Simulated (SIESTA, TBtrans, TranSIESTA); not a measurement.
# Green-function transport: 7 atomic layers of Ge(001), Ge-terminated, between Au(100) leads (relaxed at zero bias, lead layers held), part 2 of 2

A study of how the conductance of 7 atomic layers of Ge(001), Ge-terminated, between Au(100) leads (relaxed at zero bias, lead layers held) changes with the level of theory. The current runs along the third cell vector; the first and last atoms are layers of the leads.

SIESTA 5.4.2, TranSIESTA 5.4.2 and TBtrans 5.4.2; PBE, numerical atomic orbitals (DZP), PseudoDojo norm-conserving files converted to PSML; other levels are named step by step (the session's first sound run).

So far, transmission at the Fermi level: step 5 (T(E) at 0 V) 0.407; step 7 (case periodic cell) 0.416. Also open channels of the lead: step 5 1.92.

### 8. Self-consistent junction, 0 V, case basis SZP, periodic cell

This step: PBE, numerical atomic orbitals (SZP), PseudoDojo norm-conserving files converted to PSML; periodic run of the junction (SIESTA 5.4.2).

Changed here: basis SZP, periodic cell. A smaller basis is cheaper as a rule and a larger one more complete; the conductance shows what that is worth. The electrode was run again at this level first.

Contents of DEV.fdf:

```
SystemLabel DEV
NumberOfAtoms 33
NumberOfSpecies 2
%block ChemicalSpeciesLabel
  1 79 Au
  2 32 Ge
%endblock ChemicalSpeciesLabel
LatticeConstant 1.0 Ang
%block LatticeVectors
  4.170000 0.000000 0.000000
  0.000000 4.170000 0.000000
  0.000000 0.000000 36.713435
%endblock LatticeVectors
AtomicCoordinatesFormat Ang
%block AtomicCoordinatesAndAtomicSpecies
  0.000000 0.000000 1.042500 1
  2.085000 2.085000 1.042500 1
  2.085000 0.000000 3.127500 1
  0.000000 2.085000 3.127500 1
  0.000000 0.000000 5.212500 1
  2.085000 2.085000 5.212500 1
  2.085000 0.000000 7.297500 1
  0.000000 2.085000 7.297500 1
  0.000000 -0.000000 9.321632 1
  2.085000 2.085000 9.305191 1
  2.085000 -0.000000 11.243015 1
  0.000000 2.085000 11.500682 1
  0.000000 -0.000000 13.031769 2
  2.085000 0.000000 14.490463 2
  2.085000 2.085000 15.910430 2
  0.000000 2.085000 17.314603 2
  -0.000000 0.000000 18.719272 2
  2.085000 0.000000 20.138588 2
  2.085000 2.085000 21.599384 2
  2.085000 -0.000000 23.392244 1
  0.000000 2.085000 23.132788 1
  -0.000000 -0.000000 25.340802 1
  2.085000 2.085000 25.323691 1
  2.085000 -0.000000 27.363409 1
  0.000000 2.085000 27.372186 1
  0.000000 0.000000 29.415935 1
  2.085000 2.085000 29.415935 1
  2.085000 0.000000 31.500935 1
  0.000000 2.085000 31.500935 1
  0.000000 0.000000 33.585935 1
  2.085000 2.085000 33.585935 1
  2.085000 0.000000 35.670935 1
  0.000000 2.085000 35.670935 1
%endblock AtomicCoordinatesAndAtomicSpecies
XC.Functional GGA
XC.Authors PBE
PAO.BasisSize SZP
PAO.EnergyShift 0.01 Ry
PAO.SplitNorm 0.15
Mesh.Cutoff 300 Ry
ElectronicTemperature 300 K
Spin non-polarized
MaxSCFIterations 200
SCF.MustConverge true
SCF.DM.Tolerance 0.0001
SCF.H.Tolerance 0.001 eV
SCF.Mixer.Method Pulay
SCF.Mixer.Weight 0.05
SCF.Mixer.History 10
WriteMullikenPop 1
%block kgrid.MonkhorstPack
  6 0 0 0.0
  0 6 0 0.0
  0 0 2 0.0
%endblock kgrid.MonkhorstPack
%block TS.Elecs
  Left
  Right
%endblock TS.Elecs
%block TS.Elec.Left
  HS ELEC.TSHS
  DM-init bulk
  chemical-potential Left
  semi-inf-direction -A3
  electrode-position 1
  bulk true
  Eta 0.0001 eV
  Out-of-core true
  tbt.Out-of-core false
%endblock TS.Elec.Left
%block TS.Elec.Right
  HS ELEC.TSHS
  DM-init bulk
  chemical-potential Right
  semi-inf-direction +A3
  electrode-position end -1
  bulk true
  Eta 0.0001 eV
  Out-of-core true
  tbt.Out-of-core false
%endblock TS.Elec.Right
%block TS.ChemPots
  Left
  Right
%endblock TS.ChemPots
%block TS.ChemPot.Left
  mu V/2
  contour.eq
    begin
      C-Left
      T-Left
    end
%endblock TS.ChemPot.Left
%block TS.Contour.C-Left
  part circle
  from -130.0 eV + V/2 to -10 kT + V/2
  points 40
  method g-legendre
%endblock TS.Contour.C-Left
%block TS.Contour.T-Left
  part tail
  from prev to inf
  points 10
  method g-fermi
%endblock TS.Contour.T-Left
%block TS.ChemPot.Right
  mu -V/2
  contour.eq
    begin
      C-Right
      T-Right
    end
%endblock TS.ChemPot.Right
%block TS.Contour.C-Right
  part circle
  from -130.0 eV - V/2 to -10 kT - V/2
  points 40
  method g-legendre
%endblock TS.Contour.C-Right
%block TS.Contour.T-Right
  part tail
  from prev to inf
  points 10
  method g-fermi
%endblock TS.Contour.T-Right
TS.Elecs.Neglect.Principal true
TS.Contours.Eq.Pole 2.5 eV
%block TS.Contours.nEq
  neq
%endblock TS.Contours.nEq
%block TS.Contour.nEq.neq
  part line
  from -|V|/2 - 5 kT to |V|/2 + 5 kT
  delta 0.02 eV
  method mid-rule
%endblock TS.Contour.nEq.neq
Diag.ParallelOverK true
SaveElectrostaticPotential true
DM.UseSaveDM true
SolutionMethod diagon
TS.HS.Save true
```

Launch:

```sh
OMP_NUM_THREADS=1 mpirun -n 4 siesta DEV.fdf > szp.scf0.out
```

Run time: 2.1 min. Hardware: 4 MPI ranks of Arm Neoverse V2, shared host; peak memory 1.1 GiB.

Counted from each run's Fermi level, the end layer's on-site energies lie 0.043 eV from those of the bulk electrode, a small step on average. The largest force on an atom between the electrode layers is 0.48 eV/Å.

### 9. T(E) at 0 V, case basis SZP, periodic cell

This step: PBE, numerical atomic orbitals (SZP), PseudoDojo norm-conserving files converted to PSML; Hamiltonian of the periodic cell between leads' self-energies (TBtrans 5.4.2).

Contents of TBT.fdf:

```
TS.Voltage 0 eV
TBT.HS DEV.TSHS
%block TBT.k
  12 0 0 0.0
  0 12 0 0.0
  0 0 1 0.0
%endblock TBT.k
%block TBT.Contour.line
  from -0.62 eV to 0.62 eV
  delta 0.04 eV
  method mid-rule
%endblock TBT.Contour.line
TBT.T.Bulk true
TBT.DOS.Gf true
TBT.T.Eig 0
TBT.Elecs.Eta 0.0001 eV
%include DEV.fdf
```

Launch:

```sh
OMP_NUM_THREADS=1 mpirun -n 4 tbtrans TBT.fdf > szp.tbt0.out
```

It took 68 s on 4 MPI ranks; peak memory 0.19 GiB.

One spin. Transmission against energy, zero at the Fermi level:

| energy (eV) | transmission |
| --- | --- |
| -0.600 | 0.388 |
| -0.560 | 0.387 |
| -0.520 | 0.381 |
| -0.480 | 0.361 |
| -0.440 | 0.374 |
| -0.400 | 0.371 |
| -0.360 | 0.359 |
| -0.320 | 0.346 |
| -0.280 | 0.344 |
| -0.240 | 0.356 |
| -0.200 | 0.370 |
| -0.160 | 0.383 |
| -0.120 | 0.398 |
| -0.080 | 0.403 |
| -0.040 | 0.407 |
| 0.000 | 0.412 |
| 0.040 | 0.419 |
| 0.080 | 0.428 |
| 0.120 | 0.439 |
| 0.160 | 0.428 |
| 0.200 | 0.437 |
| 0.240 | 0.448 |
| 0.280 | 0.445 |
| 0.320 | 0.441 |
| 0.360 | 0.447 |
| 0.400 | 0.463 |
| 0.440 | 0.480 |
| 0.480 | 0.479 |
| 0.520 | 0.502 |
| 0.560 | 0.521 |
| 0.600 | 0.525 |

The conductance is 0.413 G0, 1.6 % over that of the case PBE, DZP. By hand: Mott's formula S = −(π²k²T/3e) d ln T/dE has the factor 7.33 µV/K × eV at 300 K; T(−0.05 eV) = 0.4061 and T(+0.05 eV) = 0.4210 give a slope of 0.362 per eV and S ≈ -2.65 µV/K, against -2.75 from the full integral. Per area that is a resistance of 0.00543 Ω µm², or 4.24 fΩ m² once the contact resistance of the lead's 1.885 channels (thermal mean) is taken off.

### 10. The junction at zero bias, case functional LDA, periodic cell

This step: LDA, numerical atomic orbitals (DZP), PseudoDojo norm-conserving files converted to PSML; periodic run of the junction (SIESTA 5.4.2).

Changed here: functional LDA, periodic cell. The functional moves the levels of the channel against the Fermi level. The electrode was run again at this level first.

Edit DEV.fdf of step 8 so:

```diff
@@ -49,5 +49,5 @@
 %endblock AtomicCoordinatesAndAtomicSpecies
-XC.Functional GGA
-XC.Authors PBE
-PAO.BasisSize SZP
+XC.Functional LDA
+XC.Authors PW92
+PAO.BasisSize DZP
 PAO.EnergyShift 0.01 Ry
```

Launch:

```sh
OMP_NUM_THREADS=1 mpirun -n 4 siesta DEV.fdf > lda.scf0.out
```

The job ended after 5.1 min (4 MPI ranks; peak memory 1.3 GiB).

Counted from each run's Fermi level, the end layer's on-site energies lie 0.038 eV from those of the bulk electrode, a small step on average. The largest force on an atom between the electrode layers is 0.42 eV/Å.

### 11. Transmission at zero bias, case functional LDA, periodic cell

This step: LDA, numerical atomic orbitals (DZP), PseudoDojo norm-conserving files converted to PSML; Hamiltonian of the periodic cell between leads' self-energies (TBtrans 5.4.2).

TBT.fdf is that of step 9.

Launch:

```sh
OMP_NUM_THREADS=1 mpirun -n 4 tbtrans TBT.fdf > lda.tbt0.out
```

Wall time 3.3 min (4 MPI ranks); peak memory 0.21 GiB.

One spin. Transmission against energy, zero at the Fermi level:

| energy (eV) | transmission |
| --- | --- |
| -0.600 | 0.400 |
| -0.560 | 0.400 |
| -0.480 | 0.403 |
| -0.440 | 0.401 |
| -0.360 | 0.379 |
| -0.320 | 0.365 |
| -0.240 | 0.359 |
| -0.200 | 0.376 |
| -0.160 | 0.398 |
| -0.080 | 0.430 |
| -0.040 | 0.435 |
| 0.000 | 0.441 |
| 0.040 | 0.446 |
| 0.080 | 0.453 |
| 0.160 | 0.465 |
| 0.200 | 0.457 |
| 0.240 | 0.461 |
| 0.320 | 0.475 |
| 0.360 | 0.476 |
| 0.440 | 0.498 |
| 0.480 | 0.511 |
| 0.560 | 0.552 |
| 0.600 | 0.563 |

The conductance is 0.441 G0, 8.4 % over that of the case PBE, DZP. Per area that is a resistance of 0.00509 Ω µm², or 3.92 fΩ m² once the contact resistance of the lead's 1.908 channels (thermal mean) is taken off.

### 12. Self-consistent junction, 0 V

This step: PBE, numerical atomic orbitals (DZP), PseudoDojo norm-conserving files converted to PSML; periodic run of the junction (SIESTA 5.4.2).

 The transverse mesh named in this case acts in the transmission step alone.

Edit DEV.fdf of step 10 so:

```diff
@@ -49,4 +49,4 @@
 %endblock AtomicCoordinatesAndAtomicSpecies
-XC.Functional LDA
-XC.Authors PW92
+XC.Functional GGA
+XC.Authors PBE
 PAO.BasisSize DZP
```

Launch:

```sh
OMP_NUM_THREADS=1 mpirun -n 4 siesta DEV.fdf > dense.scf0.out
```

Elapsed: 8.1 min, on 4 MPI ranks; peak memory 1.3 GiB.

Counted from each run's Fermi level, the end layer's on-site energies lie 0.038 eV from those of the bulk electrode, a small step on average.

### 13. T(E) at 0 V (run 2)

This step: PBE, numerical atomic orbitals (DZP), PseudoDojo norm-conserving files converted to PSML; Hamiltonian of the periodic cell between leads' self-energies (TBtrans 5.4.2).

Edit TBT.fdf of step 11 so:

```diff
@@ -3,4 +3,4 @@
 %block TBT.k
-  12 0 0 0.0
-  0 12 0 0.0
+  24 0 0 0.0
+  0 24 0 0.0
   0 0 1 0.0
```

Launch:

```sh
OMP_NUM_THREADS=1 mpirun -n 4 tbtrans TBT.fdf > dense.tbt0.out
```

Elapsed: 14 min, on 4 MPI ranks; peak memory 0.21 GiB.

One spin. Transmission against energy, zero at the Fermi level:

energy (eV), transmission and a bar from the least value:
```
   -0.600      0.348 #
   -0.560      0.347 #
   -0.520      0.348 #
   -0.480      0.344 
   -0.440      0.342 
   -0.400      0.346 #
   -0.360      0.349 #
   -0.320      0.360 ###
   -0.280      0.364 ####
   -0.240      0.369 #####
   -0.200      0.376 ######
   -0.160      0.385 ########
   -0.120      0.392 #########
   -0.080      0.401 ###########
   -0.040      0.411 #############
    0.000      0.410 ############
    0.040      0.413 #############
    0.080      0.416 #############
    0.120      0.419 ##############
    0.160      0.421 ###############
    0.200      0.423 ###############
    0.240      0.429 ################
    0.280      0.441 ##################
    0.320      0.454 #####################
    0.360      0.470 #######################
    0.400      0.478 #########################
    0.440      0.486 ##########################
    0.480      0.494 ############################
    0.520      0.494 ############################
    0.560      0.500 #############################
    0.600      0.505 ##############################
```

The conductance is 0.410 G0, 0.90 % over that of the case PBE, DZP. Per area that is a resistance of 0.00547 Ω µm², or 4.28 fΩ m² once the contact resistance of the lead's 1.891 channels (thermal mean) is taken off.

### 14. Levels compared

This step: transmission of one junction over levels of basis, functional and code, with cost (SIESTA post-processed).

The levels are set side by side. They share one geometry, unless a row names other leads, so they differ by the settings that each row names.

Times from shared hosts. Ladder, by row:

| level | program | T at E_F, sum over listed spins | conductance (G0) | r.m.s. of T(E) from the first row | core-minutes, all zero-bias steps |
| --- | --- | --- | --- | --- | --- |
| PBE, DZP | TBtrans | 0.407 | 0.4066 | 0 | 43.36 |
| periodic cell | TBtrans | 0.4163 | 0.4164 | 0.01103 | 37.06 |
| basis SZP, periodic cell | TBtrans | 0.4125 | 0.4132 | 0.01274 | 13.46 |
| functional LDA, periodic cell | TBtrans | 0.4406 | 0.4407 | 0.028 | 34.21 |
| periodic cell, transverse k mesh 24×24 | TBtrans | 0.4099 | 0.4103 | 0.02298 | 88.26 |

1e-10 stands for smaller values and for energies where a level's lead has no channel. The transmission by energy, zero at the Fermi level:

| energy (eV) | PBE, DZP | periodic cell | basis SZP, periodic cell | functional LDA, periodic cell | periodic cell, transverse k mesh … |
| --- | --- | --- | --- | --- | --- |
| -0.600 | 0.391 | 0.388 | 0.388 | 0.400 | 0.348 |
| -0.560 | 0.396 | 0.390 | 0.387 | 0.400 | 0.347 |
| -0.520 | 0.393 | 0.382 | 0.381 | 0.389 | 0.348 |
| -0.440 | 0.377 | 0.364 | 0.374 | 0.401 | 0.342 |
| -0.400 | 0.385 | 0.372 | 0.371 | 0.391 | 0.346 |
| -0.360 | 0.382 | 0.365 | 0.359 | 0.379 | 0.349 |
| -0.320 | 0.372 | 0.352 | 0.346 | 0.365 | 0.360 |
| -0.280 | 0.357 | 0.341 | 0.344 | 0.355 | 0.364 |
| -0.200 | 0.348 | 0.357 | 0.370 | 0.376 | 0.376 |
| -0.160 | 0.362 | 0.373 | 0.383 | 0.398 | 0.385 |
| -0.120 | 0.379 | 0.389 | 0.398 | 0.422 | 0.392 |
| -0.080 | 0.397 | 0.405 | 0.403 | 0.430 | 0.401 |
| -0.040 | 0.403 | 0.411 | 0.407 | 0.435 | 0.411 |
| 0.000 | 0.407 | 0.416 | 0.412 | 0.441 | 0.410 |
| 0.040 | 0.411 | 0.422 | 0.419 | 0.446 | 0.413 |
| 0.080 | 0.417 | 0.430 | 0.428 | 0.453 | 0.416 |
| 0.120 | 0.425 | 0.440 | 0.439 | 0.462 | 0.419 |
| 0.160 | 0.437 | 0.443 | 0.428 | 0.465 | 0.421 |
| 0.200 | 0.439 | 0.438 | 0.437 | 0.457 | 0.423 |
| 0.280 | 0.440 | 0.452 | 0.445 | 0.471 | 0.441 |
| 0.320 | 0.447 | 0.455 | 0.441 | 0.475 | 0.454 |
| 0.360 | 0.451 | 0.458 | 0.447 | 0.476 | 0.470 |
| 0.400 | 0.459 | 0.466 | 0.463 | 0.483 | 0.478 |
| 0.440 | 0.472 | 0.482 | 0.480 | 0.498 | 0.486 |
| 0.520 | 0.490 | 0.494 | 0.502 | 0.542 | 0.494 |
| 0.560 | 0.511 | 0.529 | 0.521 | 0.552 | 0.500 |
| 0.600 | 0.527 | 0.538 | 0.525 | 0.563 | 0.505 |

### 15. What came out

```json
{
  "conductance, PBE, DZP": "0.407 G₀",
  "conductance, periodic cell": "0.416 G₀",
  "conductance, basis SZP, periodic cell": "0.413 G₀",
  "conductance, functional LDA, periodic cell": "0.441 G₀",
  "conductance, periodic cell, transverse k mesh 24×24": "0.410 G₀",
  "largest force component left on a free atom in the relaxation shown, at its settings": "0.0778 eV/Å"
}
```

What this shows: The conductance is 0.407 G0 by PBE, DZP and spans 0.407 (PBE, DZP) to 0.441 G0 (functional LDA, periodic cell) over the 5 levels of the ladder counted here; side tests aren't counted. So the choice hardly matters here. In the case PBE, DZP the junction passes 21 % of what the lead's channels allow. Among rungs that give a conductance the cost spans 13 to 88 core-minutes on shared hosts, where costs within about 30 % count as alike and the number of cycles enters too; among the ladder's rungs the cheapest within 10 % of the conductance by PBE, DZP is basis SZP, periodic cell, a match at the Fermi level that need not hold over the whole curve. T(E) is not on one transverse mesh throughout (12×12 and 24×24), so differences between cases hold the meshes' errors too. TranSIESTA warns that the electrodes have fewer than the 20 k-points along the current that it recommends. The first level has open boundaries; rungs on a periodic cell are best compared with each other, since against an open run the change of boundary enters too. The film is strained to the lead's lattice, with one termination and registry. Spin-orbit coupling is left out. Of the session's 17 records, 4 are not shown: repeated electrode runs and relaxations, cycles of the same form as earlier ones, some side tests of settings, or summaries that rest on unsound runs.

[Logs are printed without paths, hosts, clocks, repeated set-up lines and the standing remarks that a program may print on its own settings, such as how far it seeks lower states.]

[Hosts, paths, dates, database ids (printed as entryN), source tags and the programs' standing remarks are cut or masked in the printed files.]
